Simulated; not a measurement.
Planning a GW calculation on GaN (honeycomb monolayer).

The cell holds 2 atoms: 1 Ga and 1 N. Cell: a = 3.212 Å, b = 3.212 Å, c = 23.200 Å, α = 90.0°, β = 90.0°, γ = 120.0°. Vacuum lies along c.

```xyz
2
Lattice="3.2122 0.0000 0.0000 -1.6061 2.7818 0.0000 0.0000 0.0000 23.2000" Properties=species:S:1:pos:R:3
Ga    0.0000    1.8545   11.6000
N     1.6061    0.9273   11.6000
```

The structure was relaxed with PBE. The runs that relaxed it are not among those shown.

Runs so far (start PBE, PAW set soft_1 files, 9×9×1 mesh). Times are wall times on 1 × NVIDIA H100 80GB HBM3 (shared by 6 runs) with 3 threads of AMD EPYC 7R13 (Zen 3), shared host, good to a factor of about two.

| bands summed | cutoff (eV) | gap on the mesh (eV) | time |
| --- | --- | --- | --- |
| 98 | 33 | 4.027 | 16 s |
| 261 | 66 | 4.132 | 21 s |
| 552 | 110 | 4.248 | 31 s |

What should the next rung give, with 1006 bands and screening to 165 eV, and where is the limit?

The error falls about as one over the bands when the cutoff rises with them. A line through the two highest rungs given predicts 4.295 eV; the run gave 4.298 eV, close to it. The two highest rungs put the limit near 4.359 eV, the pair below near 4.352 eV; their difference is a rough measure of what is unsettled in bands and cutoff; the mesh is a separate error.

Gaps are over the mesh's points; an edge off the mesh would be missed. Limits: not at the basis limit; coarse mesh for a sheet; no spin-orbit coupling.

[Paths, hosts, dates, memory and timing lines, banners, echoed tables and standing remarks are left out of the program output.]

[Logs are printed without paths, hosts, clocks, repeated set-up lines and the standing remarks that a program may print on its own settings, such as how far it seeks lower states.]

[Runs of the session that timed out or met a known fault of the program may be left out.]

[Cells called generated may have been cut or substituted from an entry of the Crystallography Open Database or the Materials Project.]

[Hosts, paths, dates, database ids (printed as entryN), source tags and the programs' standing remarks are cut or masked in the printed files.]
